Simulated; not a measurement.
# Al(111) / 5.5 Å vacuum / Os(0001): current against voltage, part 2 of 2

How does Al(111) / 5.5 Å vacuum / Os(0001) conduct as the bias rises, and where does the voltage fall?

unnamed code; plane-wave DFT, PBE, PAW files; density and current solved under bias between two reservoirs (Landauer), atoms on ideal sites; PAW set soft_1.

So far. Step 2 (Current against voltage): The biased cycles converged, and the potential of a lead differs from one period to the next by at most 41 meV, within some hundredths of an eV as wanted.

## (4) The same junction, with changed settings

The run is repeated with changed settings as a check of sensitivity.

This step: plane-wave DFT, PBE, PAW files; density and current solved under bias between two reservoirs (Landauer), atoms on ideal sites; changed: output.current_voltage.kmesh = [14, 14]; PAW set soft_1.

The input, input.yaml:

```yaml
crystal:
  lattice:
    - [2.862347037, 0.0, 0.0]
    - [-1.4311735185, 2.4788652485, 0.0]
    - [0.0, 0.0, 66.518673565]
  atoms:
    - { symbol: Al, position: [0.0, 0.0, 0.1052336077] }
    - { symbol: Al, position: [0.3333333333, 0.6666666667, 0.1403680511] }
    - { symbol: Al, position: [0.6666666667, 0.3333333333, 0.1755024945] }
    - { symbol: Al, position: [0.0, 0.0, 0.2106369378] }
    - { symbol: Al, position: [0.3333333333, 0.6666666667, 0.2457713812] }
    - { symbol: Al, position: [0.6666666667, 0.3333333333, 0.2809058246] }
    - { symbol: Al, position: [0.0, 0.0, 0.3160402679] }
    - { symbol: Al, position: [0.3333333333, 0.6666666667, 0.3511747113] }
    - { symbol: Al, position: [0.6666666667, 0.3333333333, 0.3863091547] }
    - { symbol: Al, position: [0.0, 0.0, 0.421443598] }
    - { symbol: Al, position: [0.3333333333, 0.6666666667, 0.4565780414] }
    - { symbol: Os, position: [0.3333333333, 0.6666666667, 0.5392615903] }
    - { symbol: Os, position: [0.6666666667, 0.3333333333, 0.5688869905] }
    - { symbol: Os, position: [0.3333333333, 0.6666666667, 0.5985123906] }
    - { symbol: Os, position: [0.6666666667, 0.3333333333, 0.6281377908] }
    - { symbol: Os, position: [0.3333333333, 0.6666666667, 0.657763191] }
    - { symbol: Os, position: [0.6666666667, 0.3333333333, 0.6873885911] }
    - { symbol: Os, position: [0.3333333333, 0.6666666667, 0.7170139913] }
    - { symbol: Os, position: [0.6666666667, 0.3333333333, 0.7466393915] }
    - { symbol: Os, position: [0.3333333333, 0.6666666667, 0.7762647916] }
    - { symbol: Os, position: [0.6666666667, 0.3333333333, 0.8058901918] }
    - { symbol: Os, position: [0.3333333333, 0.6666666667, 0.835515592] }
    - { symbol: Os, position: [0.6666666667, 0.3333333333, 0.8651409921] }
    - { symbol: Os, position: [0.3333333333, 0.6666666667, 0.8947663923] }
kpoints:
  mp_grid: { grid: [8, 8, 1] }
hamiltonian:
  xc: pbe
  pseudopotentials: { kind: paw, paw: { folder: soft_1 } }
scf:
  occupations: { method: fermi_dirac, width: 0.1 }
  max_iter: 80
output:
  current_voltage:
    leads: [[4, 5], [16, 18]]
    bias: [0.3, -0.3, 0.6, -0.6]
    kmesh: [14, 14]
    de: 0.036
    electrode_ends: [10, 11]
  write_potential: true
  write_density: true
  volumetric_format: npy
```

Command:

```console
$ dft run input.yaml --threads 4 --pin off --max-ram 15360MiB --backend cpu --events-out ev --progress --plain --runs-dir out
```

Numbers of over 12 decimals in the logs are rounded to 6 here.

What it wrote:

```text
[...]
Crystal: 24 atoms, lattice volume = 471.975 Å³
Basis set: ecut = 420 eV, 9235 PW (Γ)
Bands: 145, of which v1, the nominal top of the filled ones, is band 121 counted from 1 (120 counted from 0)
Symmetry: 6 space group operations
[...]
k-points: 10 of 64 (time reversal used)
[...]
SCF iter   1: F=—  HF=-153926.011504 eV  |F-HF|=—  |Δ(HF+E_count)|=         —  Δρ=4.18e-2  dr2=5.38e1  ethr=3.10e-3  ⟨swp⟩=8.7  Hψ=6328  notcnv=0
[...]
SCF iter  12: F=-153922.657729 eV  HF=-153922.657729 eV  |F-HF|=1.85e-8  |Δ(HF+E_count)|=   3.73e-8  Δρ=1.31e-6  dr2=2.27e-8  ethr=4.15e-11  ⟨swp⟩=5.3  Hψ=3626  notcnv=0
SCF 1 converged in 12 iterations: F = -153922.657729 eV  dr2 = 2.27e-8
[...]
bias +0 V, iteration  1: dr2 2.83e-1 eV, mean Fermi level 12.0661 eV
bias +0 V, iteration  2: dr2 2.48e-3 eV, mean Fermi level 12.0692 eV
bias +0 V, iteration  3: dr2 3.50e-4 eV, mean Fermi level 12.0677 eV
bias +0 V, iteration  4: dr2 4.84e-5 eV, mean Fermi level 12.0681 eV
bias +0 V, iteration  5: dr2 9.62e-6 eV, mean Fermi level 12.0681 eV
bias +0 V, iteration  6: dr2 1.14e-6 eV, mean Fermi level 12.0681 eV
bias +0 V, iteration  7: dr2 7.28e-8 eV, mean Fermi level 12.0681 eV
bias +0.3 V, iteration  1: dr2 6.99e1 eV, mean Fermi level 12.1241 eV
bias +0.3 V, iteration  2: dr2 1.37e1 eV, mean Fermi level 12.0934 eV
bias +0.3 V, iteration  3: dr2 4.95e-2 eV, mean Fermi level 12.0698 eV
bias +0.3 V, iteration  4: dr2 9.60e-4 eV, mean Fermi level 12.0685 eV
bias +0.3 V, iteration  5: dr2 4.85e-5 eV, mean Fermi level 12.0687 eV
bias +0.3 V, iteration  6: dr2 5.31e-6 eV, mean Fermi level 12.0687 eV
bias +0.3 V, iteration  7: dr2 7.25e-7 eV, mean Fermi level 12.0687 eV
bias +0.3 V, iteration  8: dr2 8.14e-8 eV, mean Fermi level 12.0687 eV
bias -0.3 V, iteration  1: dr2 9.59e-3 eV, mean Fermi level 12.0675 eV
bias -0.3 V, iteration  2: dr2 4.39e-4 eV, mean Fermi level 12.0681 eV
bias -0.3 V, iteration  3: dr2 1.01e-5 eV, mean Fermi level 12.0682 eV
bias -0.3 V, iteration  4: dr2 1.99e-6 eV, mean Fermi level 12.0683 eV
bias -0.3 V, iteration  5: dr2 3.51e-7 eV, mean Fermi level 12.0682 eV
bias -0.3 V, iteration  6: dr2 4.47e-8 eV, mean Fermi level 12.0682 eV
bias +0.6 V, iteration  1: dr2 1.06e-1 eV, mean Fermi level 12.0695 eV
bias +0.6 V, iteration  2: dr2 1.25e-2 eV, mean Fermi level 12.0697 eV
bias +0.6 V, iteration  3: dr2 8.40e-4 eV, mean Fermi level 12.0703 eV
bias +0.6 V, iteration  4: dr2 2.79e-5 eV, mean Fermi level 12.0704 eV
bias +0.6 V, iteration  5: dr2 7.95e-6 eV, mean Fermi level 12.0703 eV
bias +0.6 V, iteration  6: dr2 3.02e-7 eV, mean Fermi level 12.0703 eV
bias +0.6 V, iteration  7: dr2 4.56e-8 eV, mean Fermi level 12.0703 eV
bias -0.6 V, iteration  1: dr2 1.09e-1 eV, mean Fermi level 12.0678 eV
bias -0.6 V, iteration  2: dr2 3.16e-3 eV, mean Fermi level 12.0691 eV
bias -0.6 V, iteration  3: dr2 2.42e-4 eV, mean Fermi level 12.0694 eV
bias -0.6 V, iteration  4: dr2 2.35e-5 eV, mean Fermi level 12.0696 eV
bias -0.6 V, iteration  5: dr2 5.11e-6 eV, mean Fermi level 12.0695 eV
bias -0.6 V, iteration  6: dr2 1.61e-6 eV, mean Fermi level 12.0695 eV
bias -0.6 V, iteration  7: dr2 6.36e-7 eV, mean Fermi level 12.0695 eV
bias -0.6 V, iteration  8: dr2 5.09e-8 eV, mean Fermi level 12.0696 eV
transmission: 89 of 888 steps passed
transmission: 178 of 888 steps passed
[...]
transmission: 912 of 912 steps passed
[...]
SCF converged after 12 iterations
Free energy (F): -153922.657729 eV
[...]
Internal energy: -153922.185284 eV  (E = F + TS)
E sigma→0 (E₀):  -153922.421506 eV
Entropy (-TS):   -0.472445 eV (-19.685 meV/atom)
Fermi energy:    12.058909 eV
[...]
--- Band table (eV; the first three rows and the last of 10) ---
  k-point 0: bands = [... 117 lower, 10.6667, 10.7541, 10.7729, 10.7729, 11.3793, 11.3793, 11.6181, 11.7954, ... 20 higher]
  k-point 1: bands = [... 117 lower, 10.8332, 10.8628, 11.1536, 11.2570, 11.3268, 11.3493, 11.4876, 11.6002, ... 20 higher]
  k-point 2: bands = [... 117 lower, 11.1499, 11.3519, 11.5606, 11.8239, 11.8667, 12.0217, 12.0223, 12.1536, ... 20 higher]
  k-point 9: bands = [... 117 lower, 11.4397, 11.5303, 11.7426, 11.7705, 11.8403, 12.2025, 12.4924, 12.7750, ... 20 higher]
--- Current–voltage curve ---
[...]
electrodes : end at 30.37 and 35.87 Å
  density    : 182 bands, filled at a thermal energy of 1.000e-1 eV; current at 300 K
[...]
-0.3    -1.2502e-6          -7.0596e-7           -1.2134e-6      5.3834e-10     -0.287          -3.96e-3           39.2   6
[...]
-0.6    -2.4854e-6          -1.5014e-6           -2.5018e-6      9.2357e-10     -0.576          -7.96e-3           35.9   8
  At 0 V the conductance is 3.6855e-6 S, 5.1943e13 S/m².
```

It took 8.3 min on 4 threads of Arm Neoverse V1, shared host; peak memory 2.2 GiB.

Residual by cycle:

cycle, log10 residual and a bar from the least value:
```
        1        1.7 ##############################
        2        1.1 ############################
        3        0.2 #########################
        4       -0.8 ######################
        5       -2.0 ##################
        6       -3.1 ###############
        7       -3.8 ############
        8       -4.3 ###########
        9       -5.0 ########
       10       -6.0 #####
       11       -7.0 ##
       12       -7.6
```

The run finished with changed settings (output.current_voltage.kmesh = [14, 14]); it serves as a test.

The two runs compared:

```
                                      quantity   this run  sound run  difference
                     conductance at 0 V (S/m²)   5.194e13   5.920e13     -7.3e12
              conductance at 0 V per cell (G₀)   0.047567   0.054214    -0.00665
                          current at 0.3 V (A)   1.088e-6   9.728e-7      1.1e-7
                         current at -0.3 V (A)  -1.250e-6  -1.391e-6      1.4e-7
                          current at 0.6 V (A)   1.965e-6   1.875e-6      9.0e-8
                         current at -0.6 V (A)  -2.485e-6  -2.721e-6      2.4e-7
I/V at the lowest positive bias, per cell (G₀)   0.046795   0.041850     0.00495
```

One result that differs is the conductance at 0 V, 5.2e13 S/m² against 5.9e13 S/m².

## (5) Summary of results

- conductance at 0 V: 5.9e13 S/m²
- current density at -0.6 V: -3.84e13 A/m²
- current density at -0.3 V: -1.96e13 A/m²
- current density at 0.3 V: 1.37e13 A/m²
- current density at 0.6 V: 2.64e13 A/m²
- voltage drop at 0.6 V: 0.583 V

In words: The junction passes 2.6e13 A/m² at 0.6 V and has a conductance of 5.9e13 S/m² at 0 V. With 0.054 G0 per surface cell the junction lies between tunnelling and contact. 97.2 % of the bias falls between the cuts in the two leads at 0.6 V, the rest at the reservoirs. From 0.3 to 0.6 V in size, I/V changes by a factor of 0.96 on the positive branch (near linear) and 0.98 on the negative one (near linear). The conductance at 0 V is 1.3 times I/V at 0.3 V: the 0 V transmission averaged over ±0.15 eV is 0.050; the step from there to 0.042 is the change of the transmission under bias. At ±0.6 V the current is 1.5 times larger when the upper lead has the higher Fermi level, and the half mesh gives the same sense (1.9). On every other k-point the current differs by up to 25 % (at 0.6 V), so the mesh isn't converged. Spin-orbit coupling is left out, which matters for Os. Os(0001) is stretched by 4.7 % in plane to fit Al(111), at its own atomic volume.

[Logs are printed without paths, hosts, clocks, repeated set-up lines and the standing remarks that a program may print on its own settings, such as how far it seeks lower states.]

[Hosts, paths, dates, database ids (printed as entryN), source tags and the programs' standing remarks are cut or masked in the printed files.]
